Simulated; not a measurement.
The compound is MnBr2 (1T sheet).

The cell holds 3 atoms: 1 Mn and 2 Br. Its edges and angles: a = 3.477 Å, b = 3.477 Å, c = 30.018 Å, α = 90.0°, β = 90.0°, γ = 120.0°. Vacuum lies along c.

```
Mn Br
1.0
     0.00000    2.45830    2.45830
     2.45830   -2.45830    0.00000
    17.33065   17.33065  -17.33065
Mn Br
1 2
Direct
  0.00000 0.00000 0.31829
  0.33333 0.66667 0.36259
  0.66667 0.33333 0.27400
```

The structure was relaxed with LDA. The structure was generated from a model, not taken from a measurement. The runs that relaxed it are not among those shown. The program's search for lower electronic states was switched off, so nothing shows that the state found is the lowest. PAW set soft_2, made with PBE.

A constrained-RPA run (non-magnetic LDA; Mn d + anion p, bands v9 to c2, 6×6×1 mesh, medium accuracy) builds 11 functions on bands 9.0 eV wide, with 17.0 electrons in the window. The bare on-site interaction is 20.3 eV and the bare J 0.69 eV.

Q: Estimate U, U′ and J.

On the Mn d shell, U = 7.46 eV (37 % of the bare value), U′ = 6.34 eV, J = 0.56 eV.

The parent state is non-magnetic and the interaction static (zero frequency); U depends on the window and the orbitals, so it belongs to this model alone. A window that holds the anion p bands defines a model with explicit ligands; its U belongs to that model and is not the U of DFT+U.

The run (SCF and constrained RPA, LDA, MnBr2, 3 atoms, k-mesh 12×12×1, cutoff 420 eV, screening k-mesh 6×6×1) took 9.1 min on 4 threads of Arm Neoverse V2, shared host.

[Paths, hosts, dates, memory and timing lines, banners, echoed tables and standing remarks are left out of the program output.]

[Logs are printed without paths, hosts, clocks, repeated set-up lines and the standing remarks that a program may print on its own settings, such as how far it seeks lower states.]

[Runs of the session that timed out or met a known fault of the program may be left out.]

[Hosts, paths, dates, database ids (printed as entryN), source tags and the programs' standing remarks are cut or masked in the printed files.]
